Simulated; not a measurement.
# 1T-PtSSe monolayer in a perpendicular field

Wanted: the out-of-plane response of the 1T-PtSSe monolayer. A positive field points along +c.

Program: an electronic-structure code. Level of theory: plane-wave DFT, PBE-D3(BJ), built-in PAW. Results are calculated unless marked as measured.

## Step 1: The starting structure

The cell holds 3 atoms: 1 Se, 1 Pt and 1 S. Cell: a = 3.660 Å, b = 3.660 Å, c = 35.222 Å, α = 90.0°, β = 90.0°, γ = 120.0°. Vacuum lies along c.

## Step 2: Relaxing the slab

The starting cell is a guess, so the in-plane lattice and the atoms are relaxed first, with the slab cut off from its images along the normal.

Input file input.yaml:

```yaml
crystal:
  lattice:
    - [3.66, 0.0, 0.0]
    - [-1.83, 3.1696529779, 0.0]
    - [0.0, 0.0, 35.2224076465]
  atoms:
    - { symbol: Se, position: [0.6666666667, 0.3333333333, 0.4698713434] }
    - { symbol: Pt, position: [0.0, 0.0, 0.5047349583] }
    - { symbol: S, position: [0.3333333333, 0.6666666667, 0.5301286566] }
  periodic: [true, true, false]
kpoints:
  mp_grid: { grid: [12, 12, 1] }
hamiltonian:
  xc: pbe
  dispersion: d3bj
scf:
  occupations: { method: fermi_dirac, width: 0.05 }
  convergence: { dr2_threshold: 1.0e-09 }
relax:
  f_tol: 0.004
  max_steps: 90
  cell: {}
output:
  write_potential: true
  write_density: true
  volumetric_format: npy
```

Started as:

```bash
$ dft run input.yaml --threads 2 --pin off --max-ram 3072MiB --backend cpu --events-out ev --progress --plain --runs-dir out
```

Numbers of over 12 decimals in the logs are rounded to 6 here.

Output:

```text
Warning: relax.cell: scf.convergence.dr2_threshold = 1e-9 eV is looser than the 2.041472275e-10 eV advised for a relaxation that steers and ends on the stress (1e-10 eV for each atom of the cell: 3, times the square of relax.cell.stress_2d_tol = 0.05 N/m over 12.1 Å (the atoms' height at the walk's start and 5 Å past either face), 4.125e-2 GPa, over a crystal's default 0.05). What an SCF threshold leaves in a stress goes as its square root, and in the free energy as the threshold itself, and one threshold admits the most on a small cell: [figures from the program's tests cut] Set scf.convergence.dr2_threshold to 2.041472275e-10 eV or tighter. [rest of the remark cut]
Engine: dft, x86_64-unknown-linux-gnu
Pseudopotentials: kind: paw
Pseudopotential: Se, paw, valence charge 16, recommended cutoff 420 eV (normal), Se.paw
Pseudopotential: Pt, paw, valence charge 18, recommended cutoff 420 eV (normal), Pt.paw
Pseudopotential: S, paw, valence charge 6, recommended cutoff 420 eV (normal), S.paw
Functional definition: PBE
  parameter kappa = 0.804
  parameter beta = 0.066725
  exchange = pbe_x(kappa = kappa, mu = beta*pi^2/3)
  correlation = pbe_c(beta = beta)
Crystal: 3 atoms, lattice volume = 408.613 Å³
Basis set: ecut = 420 eV, 7905 PW (Γ), exchange–correlation on 50×50×480 points (8 copies of the dense FFT grid, shifted against one another)
Bands: 24, of which v1, the nominal top of the filled ones, is band 20 counted from 1 (19 counted from 0)
Symmetry: 6 space group operations
Space group: P3m1 (ITA 156), of the structure as read, at distance tolerance 7.4e-5 Å
k-points: 19 of 144 (time reversal used)
Non-local potential: Se, projectors of the file, l = 0: 2, l = 1: 2, l = 2: 3, l = 3: 1
Non-local potential: Pt, projectors of the file, l = 0: 3, l = 1: 2, l = 2: 2, l = 3: 1
Non-local potential: S, projectors of the file, l = 0: 2, l = 1: 2, l = 2: 2
PAW form: soft (Blöchl's): semilocal exchange-correlation on the pseudo side does not see the compensation charge
PAW one-centre angular grid: Se, 590 points (default); XC on 64 Gauss nodes
PAW one-centre angular grid: Pt, 590 points (default); XC on 64 Gauss nodes
PAW one-centre angular grid: S, 110 points (default); XC on 64 Gauss nodes
Initial density: superposition of atomic densities (neutral atoms: chi_scale 0, normalization atom), corrected by the library's trained network
Initial wavefunctions: pseudopotential atomic-orbital guess
Functional: x = pbe(κ = 0.804, μ = 0.219515), c = pbe(β = 0.066725)
SCF iter   1: F=—  HF=-18895.484884 eV  |F-HF|=—  |Δ(HF+E_count)|=         —  Δρ=1.95e-3  dr2=2.99e-2  ethr=1.77e-3  ⟨swp⟩=14.8  Hψ=3785  notcnv=0
preconditioner: auto → Resta (q_TF=auto, 1.852 Å⁻¹)  ε∞=1.8  [insulator: Δε(μ)=1.067 eV  Ē_g=9.689 eV  σ=0.050 eV  W_gap=1.00  n_scr=20 (ndim 8)  ℏωp=8.6 eV  f_vac=0.830  D(μ)=0.00/eV (n_scr^D=0)  ε∞_Penn≈1.8  vacuum switching on, ρ_ref=6.8e-3 e/Å³]
SCF iter   2: F=—  HF=-18895.482461 eV  |F-HF|=—  |Δ(HF+E_count)|=   2.42e-3  Δρ=1.32e-3  dr2=3.08e-2  ethr=7.46e-5  ⟨swp⟩=4.0  Hψ=1167  notcnv=0
SCF iter   3: F=—  HF=-18895.480631 eV  |F-HF|=—  |Δ(HF+E_count)|=   1.83e-3  Δρ=7.62e-4  dr2=1.35e-2  ethr=7.46e-5  ⟨swp⟩=3.5  Hψ=855  notcnv=0
SCF iter   4: F=—  HF=-18895.479571 eV  |F-HF|=—  |Δ(HF+E_count)|=   1.06e-3  Δρ=4.01e-4  dr2=2.51e-3  ethr=3.37e-5  ⟨swp⟩=2.4  Hψ=595  notcnv=0
SCF iter   5: F=—  HF=-18895.479438 eV  |F-HF|=—  |Δ(HF+E_count)|=   1.33e-4  Δρ=1.28e-4  dr2=8.20e-5  ethr=6.27e-6  ⟨swp⟩=3.0  Hψ=727  notcnv=0
SCF iter   6: F=—  HF=-18895.479469 eV  |F-HF|=—  |Δ(HF+E_count)|=   3.10e-5  Δρ=3.96e-5  dr2=3.81e-6  ethr=2.05e-7  ⟨swp⟩=3.3  Hψ=1003  notcnv=0
SCF iter   7: F=—  HF=-18895.479529 eV  |F-HF|=—  |Δ(HF+E_count)|=   6.01e-5  Δρ=1.16e-5  dr2=6.25e-7  ethr=9.54e-9  ⟨swp⟩=3.2  Hψ=1012  notcnv=0
SCF iter   8: F=—  HF=-18895.479530 eV  |F-HF|=—  |Δ(HF+E_count)|=   3.76e-7  Δρ=2.87e-6  dr2=5.51e-8  ethr=1.56e-9  ⟨swp⟩=3.3  Hψ=975  notcnv=0
SCF iter   9: F=—  HF=-18895.479530 eV  |F-HF|=—  |Δ(HF+E_count)|=   2.93e-8  Δρ=8.56e-7  dr2=2.74e-9  ethr=1.38e-10  ⟨swp⟩=3.7  Hψ=962  notcnv=0
SCF iter  10: F=-18895.479530 eV  HF=-18895.479530 eV  |F-HF|=2.09e-9  |Δ(HF+E_count)|=   8.76e-9  Δρ=2.21e-7  dr2=2.19e-10  ethr=2.50e-12  ⟨swp⟩=12.7  Hψ=3693  notcnv=0
SCF 1 converged in 10 iterations: F = -18895.479530 eV  dr2 = 2.19e-10
  greatest PAW one-centre occupation: 1.000 electrons in one spin orbital (limit 2), on the Pt atom at site 1 (counted from 0), in its partial waves of l = 0
relax step   1: F+E_penalty+E_count = -18895.47952964 eV  Δ(F+E_penalty+E_count) = +0.000e0 eV  max|allowed force component| = 3.563e0 eV/Å  Δτ_max = 0.0000 Å  P = +7.916 N/m  Ω = 408.613 Å³  fix = [c, alpha, beta]  reactions: c +0.000 N/m  (10 SCF iters, accepted)
Crystal: 3 atoms, lattice volume = 410.883 Å³
Basis set: ecut = 420 eV, 8013 PW (Γ), exchange–correlation on 50×50×480 points (8 copies of the dense FFT grid, shifted against one another)
Initial density: handed on by an earlier stage of this run
Initial wavefunctions: those handed on with the density
iter 1 solved again at ethr=2.41e-4 eV; its pass at ethr=3.10e-3 eV (dr2=9.65e-2 eV) is discarded
SCF iter   1: F=—  HF=-18896.097168 eV  |F-HF|=—  |Δ(HF+E_count)|=         —  Δρ=6.48e-3  dr2=9.77e-2  ethr=2.41e-4  ⟨swp⟩=2.4  Hψ=3466  notcnv=0
preconditioner: auto → Resta (q_TF=auto, 1.850 Å⁻¹)  ε∞=1.9  [insulator: Δε(μ)=1.368 eV  Ē_g=9.029 eV  σ=0.050 eV  W_gap=1.00  n_scr=20 (ndim 8)  ℏωp=8.6 eV  f_vac=0.821  D(μ)=0.00/eV (n_scr^D=0)  ε∞_Penn≈1.9  vacuum switching on, ρ_ref=5.9e-3 e/Å³]
SCF iter   2: F=—  HF=-18896.094678 eV  |F-HF|=—  |Δ(HF+E_count)|=   2.49e-3  Δρ=3.87e-3  dr2=1.62e-1  ethr=2.41e-4  ⟨swp⟩=3.9  Hψ=974  notcnv=0
SCF iter   3: F=—  HF=-18896.088247 eV  |F-HF|=—  |Δ(HF+E_count)|=   6.43e-3  Δρ=2.84e-3  dr2=9.65e-2  ethr=2.41e-4  ⟨swp⟩=4.4  Hψ=970  notcnv=0
SCF iter   4: F=—  HF=-18896.081232 eV  |F-HF|=—  |Δ(HF+E_count)|=   7.01e-3  Δρ=1.36e-3  dr2=1.25e-2  ethr=2.41e-4  ⟨swp⟩=2.7  Hψ=783  notcnv=0
SCF iter   5: F=—  HF=-18896.080474 eV  |F-HF|=—  |Δ(HF+E_count)|=   7.58e-4  Δρ=5.00e-4  dr2=6.92e-4  ethr=3.13e-5  ⟨swp⟩=2.3  Hψ=689  notcnv=0
SCF iter   6: F=—  HF=-18896.080611 eV  |F-HF|=—  |Δ(HF+E_count)|=   1.37e-4  Δρ=2.34e-4  dr2=3.57e-4  ethr=1.73e-6  ⟨swp⟩=2.8  Hψ=939  notcnv=0
SCF iter   7: F=—  HF=-18896.080556 eV  |F-HF|=—  |Δ(HF+E_count)|=   5.49e-5  Δρ=7.05e-5  dr2=2.56e-5  ethr=8.94e-7  ⟨swp⟩=2.5  Hψ=664  notcnv=0
SCF iter   8: F=—  HF=-18896.080519 eV  |F-HF|=—  |Δ(HF+E_count)|=   3.72e-5  Δρ=2.74e-5  dr2=4.01e-6  ethr=6.39e-8  ⟨swp⟩=3.0  Hψ=1015  notcnv=0
[...]
SCF iter   2: F=—  HF=-18896.107474 eV  |F-HF|=—  |Δ(HF+E_count)|=   8.35e-4  Δρ=1.02e-3  dr2=2.23e-3  ethr=1.57e-5  ⟨swp⟩=2.5  Hψ=662  notcnv=0
SCF iter   3: F=—  HF=-18896.107863 eV  |F-HF|=—  |Δ(HF+E_count)|=   3.89e-4  Δρ=6.58e-4  dr2=6.28e-3  ethr=5.58e-6  ⟨swp⟩=3.2  Hψ=873  notcnv=0  recentre
SCF iter   4: F=—  HF=-18896.107482 eV  |F-HF|=—  |Δ(HF+E_count)|=   3.81e-4  Δρ=3.00e-4  dr2=1.91e-3  ethr=5.58e-6  ⟨swp⟩=2.6  Hψ=672  notcnv=0
SCF iter   5: F=—  HF=-18896.107314 eV  |F-HF|=—  |Δ(HF+E_count)|=   1.68e-4  Δρ=9.27e-5  dr2=2.03e-5  ethr=4.79e-6  ⟨swp⟩=1.8  Hψ=544  notcnv=0
SCF iter   6: F=—  HF=-18896.107371 eV  |F-HF|=—  |Δ(HF+E_count)|=   5.70e-5  Δρ=3.80e-5  dr2=1.25e-5  ethr=5.07e-8  ⟨swp⟩=3.5  Hψ=993  notcnv=0
SCF iter   7: F=—  HF=-18896.107373 eV  |F-HF|=—  |Δ(HF+E_count)|=   2.13e-6  Δρ=7.69e-6  dr2=2.27e-7  ethr=3.13e-8  ⟨swp⟩=3.0  Hψ=770  notcnv=0
SCF iter   8: F=—  HF=-18896.107434 eV  |F-HF|=—  |Δ(HF+E_count)|=   6.07e-5  Δρ=3.27e-6  dr2=6.40e-8  ethr=5.67e-10  ⟨swp⟩=3.4  Hψ=927  notcnv=0
SCF iter   9: F=—  HF=-18896.107434 eV  |F-HF|=—  |Δ(HF+E_count)|=   1.39e-8  Δρ=6.17e-7  dr2=3.75e-9  ethr=1.60e-10  ⟨swp⟩=3.0  Hψ=910  notcnv=0
SCF iter  10: F=-18896.107434 eV  HF=-18896.107434 eV  |F-HF|=6.73e-10  |Δ(HF+E_count)|=  7.82e-10  Δρ=1.80e-7  dr2=2.12e-10  ethr=2.50e-12  ⟨swp⟩=11.8  Hψ=3524  notcnv=0
SCF 3 converged in 10 iterations: F = -18896.107434 eV  dr2 = 2.12e-10
relax step   3: F+E_penalty+E_count = -18896.10743376 eV  Δ(F+E_penalty+E_count) = -2.685e-2 eV  max|allowed force component| = 6.084e-2 eV/Å  Δτ_max = 0.0602 Å  P = -0.394 N/m  Ω = 402.404 Å³  energy of the carried Pulay correction = +2.112e-4 eV  fix = [c, alpha, beta]  reactions: c -0.000 N/m  (10 SCF iters, accepted)
[...]
relax step   4: F+E_penalty+E_count = -18896.10813755 eV  Δ(F+E_penalty+E_count) = -7.038e-4 eV  max|allowed force component| = 1.831e-2 eV/Å  Δτ_max = 0.0029 Å  P = -0.123 N/m  Ω = 400.778 Å³  energy of the carried Pulay correction = +2.671e-4 eV  fix = [c, alpha, beta]  reactions: c -0.000 N/m  (8 SCF iters, accepted)
[...]
relax step   5: F+E_penalty+E_count = -18896.10821962 eV  Δ(F+E_penalty+E_count) = -8.207e-5 eV  max|allowed force component| = 2.827e-3 eV/Å  Δτ_max = 0.0000 Å  P = -0.001 N/m  Ω = 400.216 Å³  energy of the carried Pulay correction = +2.864e-4 eV  fix = [c, alpha, beta]  reactions: c -0.000 N/m  (9 SCF iters, accepted)
Initial wavefunctions: pseudopotential atomic-orbital guess (no wavefunctions were taken with the density)
iter 1 solved again at ethr=6.47e-7 eV; its pass at ethr=3.10e-3 eV (dr2=2.59e-4 eV) is discarded
SCF iter   1: F=—  HF=-18896.107855 eV  |F-HF|=—  |Δ(HF+E_count)|=         —  Δρ=1.44e-5  dr2=1.40e-7  ethr=6.47e-7  ⟨swp⟩=5.2  Hψ=5184  notcnv=0
eigensolver tolerance schedule: the retry pair's looser diagonalisation over-reported the residual by 1844.21 of it (diagonalisation noise at 0.63 of the residual, at the tolerance the schedule requests for it); recorded, not acted on — ethr = c·dr2/N_el stays at c = 1.0e-1
preconditioner: auto → Resta (q_TF=auto, 1.859 Å⁻¹)  ε∞=1.9  [insulator: Δε(μ)=1.552 eV  Ē_g=8.991 eV  σ=0.050 eV  W_gap=1.00  n_scr=20 (ndim 8)  ℏωp=8.7 eV  f_vac=0.819  D(μ)=0.00/eV (n_scr^D=0)  ε∞_Penn≈1.9  vacuum switching on, ρ_ref=5.9e-3 e/Å³]
SCF iter   2: F=—  HF=-18896.107981 eV  |F-HF|=—  |Δ(HF+E_count)|=   1.26e-4  Δρ=7.49e-6  dr2=3.70e-8  ethr=3.51e-10  ⟨swp⟩=5.0  Hψ=1587  notcnv=0
SCF iter   3: F=—  HF=-18896.107981 eV  |F-HF|=—  |Δ(HF+E_count)|=   2.53e-8  Δρ=2.06e-6  dr2=6.70e-8  ethr=9.24e-11  ⟨swp⟩=2.8  Hψ=912  notcnv=0
SCF iter   4: F=—  HF=-18896.107981 eV  |F-HF|=—  |Δ(HF+E_count)|=   2.02e-9  Δρ=1.26e-6  dr2=4.81e-8  ethr=9.24e-11  ⟨swp⟩=2.9  Hψ=739  notcnv=0
SCF iter   5: F=—  HF=-18896.107981 eV  |F-HF|=—  |Δ(HF+E_count)|=   2.99e-9  Δρ=6.44e-7  dr2=6.24e-9  ethr=9.24e-11  ⟨swp⟩=1.7  Hψ=566  notcnv=0
SCF iter   6: F=-18896.107981 eV  HF=-18896.107981 eV  |F-HF|=6.48e-10  |Δ(HF+E_count)|=  4.73e-10  Δρ=2.51e-7  dr2=2.97e-10  ethr=2.50e-12  ⟨swp⟩=13.6  Hψ=3896  notcnv=0
SCF 6 converged in 6 iterations: F = -18896.107981 eV  dr2 = 2.97e-10
relax step   6: F+E_penalty+E_count = -18896.10798100 eV  Δ(F+E_penalty+E_count) = +2.386e-4 eV  max|allowed force component| = 2.795e-3 eV/Å  Δτ_max = 0.0000 Å  P = -0.004 N/m  Ω = 400.216 Å³  fix = [c, alpha, beta]  reactions: c -0.000 N/m  stress off target by 3.97e-3 N/m on what of the cell is left free  SCF on the basis re-selected at this cell (its energy is not comparable with the rows above)  (6 SCF iters)
basis re-selected at this cell: Δ(F+E_penalty+E_count) = +2.386e-4 eV, ΔP = -0.003 N/m vs the last step (what re-selecting the basis moved, of the pressure what is left beyond the Pulay correction that the steps carried, after the strain that the cell walked since its last selection, with what the two solves' SCF thresholds leave and, on support functions, any second-order correction that the steps lacked; it is no m [...]
WARN: The output density's exchange-correlation potential varies sharply where the density is thin. Do not read a vacuum level from v_tot or v_xc, or from such a field of the output density. On a cell that repeats whose density bears no net charge and no dipole along the vacuum's axis use v_es (v_loc + v_h of the components); under efield.dipole_correction with no amplitude use v_es + v_field, which holds any externa [...]
SCF converged after 6 iterations
Free energy (F): -18896.107981 eV
Harris-Foulkes:  -18896.107981 eV  (|F-HF|=6.48e-10)
Internal energy: -18896.107981 eV  (E = F + TS)
E sigma→0 (E₀):  -18896.107981 eV
Entropy (-TS):   -0.000000 eV (-0.000 meV/atom)
Fermi energy:    -5.167530 eV
--- Per-component energies (eV) ---
  E_band       = -1330.008099
  E_kinetic    = 861.360767
  E_local      = -101683.948417  (includes V_loc(G=0)·N_el)
  E_nonlocal   = -367.983476
  E_hartree    = 50211.756093
  E_xc         = -462.671894
  E_vxc        = -487.865353  (∫ρ·V_xc dr)
  E_paw        = -11965.659104  (= ΣΔE_a)
  E_vpaw       = -75.084798  (= ΣTr[D̂ρ^β])
  E_aug_tail   = -0.000391  (compensation charges beyond the density's cutoff)
  E_ewald      = 44511.901014
  E_disp       = -0.862572  (pairwise vdW)
  E_smearing   = -0.000000  (= −TS)
  E_closure    = -0.000000  (closes the sum)
  Σ components = -18896.107981   (vs F -18896.107981, Δ=0.00e0)
--- Forces (eV/Å), atoms counted from 1 ---
  atom   1  Se     0.00000000     0.00000000    -0.00128892
  atom   2  Pt    -0.00000000    -0.00000000     0.00279521
  atom   3  S     -0.00000000    -0.00000000    -0.00150624
  max |Σ_I F_I| component: 4.45e-8 eV/Å
--- 2D stress c σ (N/m, compression-positive) ---
       -0.003967      -0.000000      -0.000000
       -0.000000      -0.003967      -0.000000
       -0.000000      -0.000000      -0.000000
  P = ½ c Tr σ = -0.0040 N/m
--- Band table (eV; the first three rows and the last of 19) ---
  k-point 0: bands = [... 16 lower, -7.1983, -6.5768, -6.0826, -6.0826, -2.8811, -2.8811, -1.2028, -0.3590]
  k-point 1: bands = [... 16 lower, -7.4075, -6.5697, -6.0610, -6.0114, -3.3516, -2.9983, -1.0033, -0.1930]
  k-point 2: bands = [... 16 lower, -7.8625, -6.4193, -6.0892, -5.9833, -4.1508, -3.2149, -0.5559, 0.1990]
  k-point 18: bands = [... 16 lower, -8.6358, -8.1490, -6.9693, -6.7056, -4.2887, -3.7910, 0.3960, 2.4205]
  the weakly bound empty levels are not read free of the cell's end (no_gap_told)
--- Relaxed structure (5 steps of the walk, 5 accepted, 1 SCFs on fresh bases) ---
  F+E_penalty+E_count = -18896.10798100 eV   max|allowed force component| = 2.795e-3 eV/Å   (the final SCF, on the basis selected at the relaxed cell)
  cell:  # Å, volume = 400.2163 Å³
    - [3.622201, 0, 0]
    - [-1.811100, 3.136918, 0]
    - [0, 0, 35.2224076465]
  atoms:
    - { symbol: Se, position: [0.666667, 0.333333, 0.464428] }
    - { symbol: Pt, position: [-2.704124785021349e-18, -7.726070814346682e-19, 0.502856] }
    - { symbol: S, position: [0.333333, 0.666667, 0.537451] }
```

Run time: 31 s. Hardware: 2 threads of Intel Xeon 6975P-C (Granite Rapids), shared host; peak memory 0.71 GiB; 60 s of CPU time.

Relaxation path:

| step | energy less that of the first step (eV) | largest force component (eV/Å) | volume (Å³) |
| --- | --- | --- | --- |
| 1 | 0.0000 | 3.5628 | 408.61 |
| 2 | -0.6011 | 0.5601 | 410.88 |
| 3 | -0.6279 | 0.0608 | 402.40 |
| 4 | -0.6286 | 0.0183 | 400.78 |
| 5 | -0.6287 | 0.0028 | 400.22 |
| 6* | -0.6285 | 0.0028 | 400.22 |

Relaxation steps marked * repeat the geometry before them on a plane-wave basis chosen anew for their cell, so energy and pressure can jump there.

Forces are held to the 6 operations that the run works with; a distortion that breaks them can't arise in this run.

| cell as run | before | after | change |
| --- | --- | --- | --- |
| a (Å) | 3.660 | 3.622 | -1.0 % |
| b (Å) | 3.660 | 3.622 | -1.0 % |

The atoms that moved most (Å, along periodic axes as changes of fractional coordinates times the final cell, across vacuum about the mean position):

| atom | dx | dy | dz | length |
| --- | --- | --- | --- | --- |
| S3 | 0.000 | 0.000 | 0.258 | 0.258 |
| Se1 | 0.000 | 0.000 | -0.192 | 0.192 |
| Pt2 | 0.000 | 0.000 | -0.066 | 0.066 |

The relaxed structure:

```
Se Pt S
1.0
     3.62220    0.00000    0.00000
    -1.81110    3.13692    0.00000
     0.00000    0.00000   35.22241
Se Pt S
1 1 1
Direct
  0.66667 0.33333 0.46443
  0.00000 0.00000 0.50286
  0.33333 0.66667 0.53745
```

The lattice constant a goes from 3.660 to 3.622 Å.

(Continued in part 2 of 2.)

[Logs are printed without paths, hosts, clocks, repeated set-up lines and the standing remarks that a program may print on its own settings, such as how far it seeks lower states.]

[Hosts, paths, dates, database ids (printed as entryN), source tags and the programs' standing remarks are cut or masked in the printed files.]

[Maps of the electrostatic potential energy from the program leave out the sawtooth potential of an applied field or a dipole correction, so their vacuum need not be flat; planar profiles and work functions include it.]
